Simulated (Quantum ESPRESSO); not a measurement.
# In2S2, 1 layer: a series in biaxial strain, part 3 of 8

Wanted: a table for In2S2, 1 layer against biaxial strain, and what can be fitted to it.

Quantum ESPRESSO 7.5; plane-wave DFT, PBE, GBRV ultrasoft pseudopotentials.

So far. Step 2 (Relaxing cell and ions of the reference):  The last row is no step: it is a fresh SCF in the final cell with a new plane-wave basis, -0 meV from the row before. Step 3 (Relaxing the ions, -4 %): The relaxation lowers the energy by 16 meV an atom.

## Step 4: Ground state, -4 %

The self-consistent run of this member.

m0.scf.in reads:

```
&control
  prefix = 'm0.scf'
  outdir = './out'
  pseudo_dir = './pseudo'
  calculation = 'scf'
  tprnfor = .true.
/
&system
  ibrav = 0
  nat = 4
  ntyp = 2
  ecutwfc = 40
  ecutrho = 200
  occupations = 'smearing'
  smearing = 'fd'
  degauss = 0.002
  nbnd = 23
/
&electrons
  conv_thr = 1e-09
  mixing_beta = 0.4
  electron_maxstep = 120
  mixing_mode = 'plain'
/
ATOMIC_SPECIES
  S   32.0600  s_pbe_v1.4.uspp.F.UPF
  In  114.8180  in_pbe_v1.4.uspp.F.UPF
CELL_PARAMETERS angstrom
  3.75891143808000 0.00000000000000 0.00000000000000
  -1.87945571904000 3.25531279584000 0.00000000000000
  0.00000000000000 0.00000000000000 20.01255609800000
ATOMIC_POSITIONS crystal
  S   0.333333333300 0.666666666700 0.366322822400
  In  0.000000000000 0.000000000000 0.429671444400
  In  0.000000000000 0.000000000000 0.570328555600
  S   0.333333333300 0.666666666700 0.633677177600
K_POINTS automatic
  12 12 1 0 0 0
```

Command:

```
$ OMP_NUM_THREADS=1 mpirun -n 4 pw.x -nk 4 -in m0.scf.in > m0.scf.out
```

What it wrote:

```text
[banner, memory and clock lines left out]
Program PWSCF v.7.5 starts
[citation notice left out]

[...]
Message from routine setup:
[...]
bravais-lattice index     =            0
     lattice parameter (alat)  =       7.1033  a.u.
     unit-cell volume          =    1652.5476 (a.u.)^3
     number of atoms/cell      =            4
     number of atomic types    =            2
     number of electrons       =        38.00
     number of Kohn-Sham states=           23
     kinetic-energy cutoff     =      40.0000  Ry
     charge density cutoff     =     200.0000  Ry
     scf convergence threshold =      1.0E-09
     mixing beta               =       0.4000
     number of iterations used =            8  plain     mixing
     Exchange-correlation=  SLA  PW   PBX  PBC
                           (   1   4   3   4   0   0   0)

[...]
PseudoPot. # 1 for S  read from file:
     ./pseudo/s_pbe_v1.4.uspp.F.UPF
     Pseudo is Ultrasoft + core correction, Zval =  6.0
     Generated by new atomic code, or converted to UPF format
     Using radial grid of  907 points,  6 beta functions with:
                l(1) =   0
                l(2) =   0
                l(3) =   1
                l(4) =   1
                l(5) =   2
                l(6) =   2
     Q(r) pseudized with  8 coefficients,  rinner =    1.300   1.300   1.300
                                                       1.300   1.300

     PseudoPot. # 2 for In read from file:
     ./pseudo/in_pbe_v1.4.uspp.F.UPF
     Pseudo is Ultrasoft + core correction, Zval = 13.0
     Generated by new atomic code, or converted to UPF format
     Using radial grid of  889 points,  6 beta functions with:
                l(1) =   0
                l(2) =   0
                l(3) =   1
                l(4) =   1
                l(5) =   2
                l(6) =   2
     Q(r) pseudized with  6 coefficients,  rinner =    1.400   1.400   1.400
                                                       1.400   1.400

     atomic species   valence    mass     pseudopotential
     S                 6.00    32.06000     S ( 1.00)
     In               13.00   114.81800     In( 1.00)

     12 Sym. Ops. (no inversion) found

[...]
number of k points=    19  Fermi-Dirac smearing, width (Ry)=  0.0020
[...]
Dense  grid:    78747 G-vectors     FFT dimensions: (  32,  32, 180)

     Smooth grid:    56607 G-vectors     FFT dimensions: (  30,  30, 160)

     Initial potential from superposition of free atoms

     starting charge      34.9999, renormalised to      38.0000

     negative rho (up, down):  2.917E-04 0.000E+00
     Starting wfcs are   26 randomized atomic wfcs

     per-process dynamical memory:    67.2 Mb

     Self-consistent Calculation

     iteration #  1     ecut=    40.00 Ry     beta= 0.40
     Davidson diagonalization with overlap
     ethr =  1.00E-02,  avg # of iterations =  3.0

     negative rho (up, down):  1.405E-04 0.000E+00

     total energy              =    -314.46835667 Ry
     estimated scf accuracy    <       4.00189736 Ry

     iteration #  2     ecut=    40.00 Ry     beta= 0.40
[...]
negative rho (up, down):  1.088E-04 0.000E+00

[...]
total energy              =    -315.26912953 Ry
     estimated scf accuracy    <       0.10313884 Ry

     iteration #  3     ecut=    40.00 Ry     beta= 0.40
[...]
negative rho (up, down):  1.194E-04 0.000E+00

[...]
total energy              =    -315.29134590 Ry
     estimated scf accuracy    <       0.05129704 Ry

     iteration #  4     ecut=    40.00 Ry     beta= 0.40
[...]
negative rho (up, down):  1.843E-04 0.000E+00

[...]
total energy              =    -315.29561450 Ry
     estimated scf accuracy    <       0.00783099 Ry

     iteration #  5     ecut=    40.00 Ry     beta= 0.40
[...]
negative rho (up, down):  1.424E-04 0.000E+00

[...]
total energy              =    -315.29637635 Ry
     estimated scf accuracy    <       0.00040666 Ry

     iteration #  6     ecut=    40.00 Ry     beta= 0.40
[...]
negative rho (up, down):  1.332E-04 0.000E+00

[...]
total energy              =    -315.29642910 Ry
     estimated scf accuracy    <       0.00006602 Ry

[...]
iteration # 13     ecut=    40.00 Ry     beta= 0.40
[...]
negative rho (up, down):  1.162E-04 0.000E+00

[...]
total energy              =    -315.29644921 Ry
     estimated scf accuracy    <          6.8E-09 Ry

     iteration # 14     ecut=    40.00 Ry     beta= 0.40
[...]
negative rho (up, down):  1.161E-04 0.000E+00

[...]
total energy              =    -315.29644921 Ry
     estimated scf accuracy    <          2.4E-09 Ry

     iteration # 15     ecut=    40.00 Ry     beta= 0.40
[...]
negative rho (up, down):  1.161E-04 0.000E+00

[...]
total energy              =    -315.29644921 Ry
     estimated scf accuracy    <          4.1E-09 Ry

     iteration # 16     ecut=    40.00 Ry     beta= 0.40
[...]
negative rho (up, down):  1.162E-04 0.000E+00

[...]
End of self-consistent calculation

          k = 0.0000 0.0000 0.0000 (  7043 PWs)   bands (ev):

   -15.1209 -14.9481 -14.9481 -14.8832 -14.8832 -14.8309 -14.8309 -14.7071
   -14.6537 -14.6537 -13.7940 -13.6102  -6.7740  -4.4362  -1.6962  -1.6962
    -1.6432  -1.6432  -1.5602   0.8769   2.4777   4.8485   4.8485

          k = 0.0000 0.0962 0.0000 (  7051 PWs)   bands (ev):

   -15.1241 -14.9795 -14.9435 -14.9311 -14.8748 -14.8355 -14.8278 -14.7075
   -14.6544 -14.6335 -13.6964 -13.5203  -6.7140  -4.4311  -2.0890  -2.0257
    -1.7809  -1.7197  -1.5148   1.1652   2.8440   4.3322   4.8237

[...]
the Fermi energy is     0.0167 ev

!    total energy              =    -315.29644920 Ry
     estimated scf accuracy    <          2.8E-11 Ry
     smearing contrib. (-TS)   =      -0.00000000 Ry
     internal energy E=F+TS    =    -315.29644920 Ry

     The total energy is F=E-TS. E is the sum of the following terms:
     one-electron contribution =   -1239.78000904 Ry
     hartree contribution      =     635.10073115 Ry
     xc contribution           =     -92.52051798 Ry
     ewald contribution        =     381.90334667 Ry

     convergence has been achieved in  16 iterations

     negative rho (up, down):  1.162E-04 0.000E+00

     Forces acting on atoms (cartesian axes, Ry/au):

     atom    1 type  1   force =     0.00000000    0.00000000    0.00017751
     atom    2 type  2   force =     0.00000000    0.00000000   -0.00013316
     atom    3 type  2   force =     0.00000000    0.00000000    0.00013316
     atom    4 type  1   force =     0.00000000    0.00000000   -0.00017751

     Total force =     0.000314     Total SCF correction =     0.000031

[...]
```

The job ended after 36 s (4 MPI ranks of Intel Xeon Platinum 8259CL at 2.50GHz (Skylake/Cascade Lake), shared host; peak memory 0.64 GiB).

Numbers from this step:

| Property | Result |
| --- | --- |
| free energy | -4289.8267 eV |
| Fermi energy | 0.0167 eV |
| valence top, on the run's zero | -1.426 eV |
| conduction bottom, on the run's zero | 0.8769 eV |
| gap by band count | 2.303 eV |

## Step 5: Electrostatic potential, -4 %

plot_num = 11 writes the bare and Hartree potential, from which vacuum levels or, in a crystal, the mean potential are read.

m0.pot.in reads:

```
&inputpp
  prefix = 'm0.scf'
  outdir = './out'
  filplot = 'm0.pot.dat'
  plot_num = 11
/
```

Command:

```
$ OMP_NUM_THREADS=1 mpirun -n 4 pp.x -in m0.pot.in > m0.pot.out
```

What it wrote:

```text
[banner, memory and clock lines left out]
Program POST-PROC v.7.5 starts

          URL

     ./out/m0.scf.save/

     IMPORTANT: XC functional enforced from input :
     Exchange-correlation= PBE
                           (   1   4   3   4   0   0   0)
     Any further DFT definition will be discarded
     Please, verify this is what you really want

     negative rho (up, down):  1.162E-04 0.000E+00

     Calling punch_plot, plot_num =  11
     Writing data to file  m0.pot.dat
     Message from routine chdens:
     namelist plot not found or invalid, exiting
```

Wall time 1.9 s (4 MPI ranks); peak memory 0.1 GiB; 6.5 s of CPU time.

Read from the output:

- slope of the potential above: 5.16e-5 eV/Å
- upper vacuum line continued to the top atoms, over the valence top: 6.618 eV
- slope of the potential below: -4.28e-5 eV/Å
- lower vacuum line continued to the bottom atoms, over the valence top: 6.619 eV
- vacuum level at the upper face over the valence top of the mesh: 6.619 eV
- vacuum level at the lower face over the valence top of the mesh: 6.619 eV

Electrostatic potential energy of an electron; zero at the highest filled level of the SCF mesh. Potential energy, planar mean against z:

```
z (Å)  potential energy, planar mean (eV)
  0.0                                6.62
  0.5                                6.62
  1.0                                6.62
  1.5                                6.62
  2.0                                6.62
  2.5                                6.62
  3.0                                6.62
  3.5                                6.62
  4.0                                6.62
  4.5                                6.61
  5.0                                6.59
  5.5                                6.49
  6.0                                6.02
  6.5                                3.75
  7.0                               -4.28
  7.5                               -8.36
  8.0                               -7.35
  8.5                               -10.5
  9.0                               -7.37
  9.5                               0.342
 10.0                                3.13
 10.5                               0.498
 11.0                               -7.19
 11.5                               -10.6
 12.0                               -7.40
 12.5                               -8.33
 13.0                               -4.50
 13.5                                3.64
 14.0                                6.00
 14.5                                6.49
 15.0                                6.59
 15.5                                6.61
 16.0                                6.62
 16.5                                6.62
 17.0                                6.62
 17.5                                6.62
 18.0                                6.62
 18.5                                6.62
 19.0                                6.62
 19.5                                6.62
```

(Continued in part 4 of 8.)

[Logs are printed without paths, hosts, clocks, repeated set-up lines and the standing remarks that a program may print on its own settings, such as how far it seeks lower states.]

[Hosts, paths, dates, database ids (printed as entryN), source tags and the programs' standing remarks are cut or masked in the printed files.]

[Maps of the electrostatic potential energy from the unnamed code leave out the sawtooth potential of an applied field or a dipole correction, so their vacuum need not be flat; planar profiles and work functions include it.]
